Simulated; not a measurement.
# Is the response still linear at 0.35 V/Å? alpha-In2S3 ferroelectric layer bilayer, AB

The dipole of a slab grows in proportion to a weak field along its normal. Does the weak-field slope carry to a strong field?

Set-up. Plane waves with PAW datasets (the program's set soft_2), PBE-D3(BJ); atoms held at their relaxed places, 18 Å of vacuum, dipole correction, cell area 13.07 Å², 12×12 k-points, smearing 0.02585 eV. Without field the slab has no gap over 0.05 eV.

| run | field (V/Å) | dipole (e·Å) |
| --- | --- | --- |
| run 1 | −0.10 | −0.31555 |
| run 2 | 0.00 | −0.19313 |
| run 3 | 0.10 | −0.07464 |
| run 4 | 0.35 | ? |

Q: Estimate the withheld value from the rows shown.

A least-squares line through the 3 rows shown has slope 1.204550 and intercept −0.194440; no row lies more than 0.00131 e·Å off it. A perfect conductor with that slope would be 180.95 × 1.20455 / 13.07 = 16.68 Å thick. At 0.35 it gives 1.204550 × 0.35 + (−0.194440) = 0.22715 e·Å, beyond the rows fitted. Rounding and scatter of the rows alone allow about ±0.00459 e·Å there.

The run itself gives 0.23397 e·Å: a miss of +0.00682 e·Å. That is 1.6 % of the induced dipole, a small departure from the straight line.

**Limits.** Ions are held, so this is the electronic response. Of the series that stay linear within 1 %, this collection keeps about one in seven, and it keeps all that bend. With a small gap or none the response hangs on mesh and smearing, which were not varied here.

Wall times in the study that this comes from, which may hold more runs than are used here (In2S3, 10 atoms, k-mesh 12×12×1, cutoff 420 eV), all on 4 threads of Arm Neoverse V1, shared host:

| run | level | runs | wall time |
| --- | --- | --- | --- |
| cell relaxation | PBE-D3(BJ) | 1 | 4.2 min |
| SCF, bands and DOS | PBE-D3(BJ) | 2 | 57 to 68 s each |
| SCF and bands | PBE-D3(BJ) | 4 | 41 to 45 s each |
| relaxation of atoms | PBE-D3(BJ) | 2 | 54 to 59 s each |
| SCF and bands | PBE, spin-orbit | 2 | 5.6 to 7.2 min each |
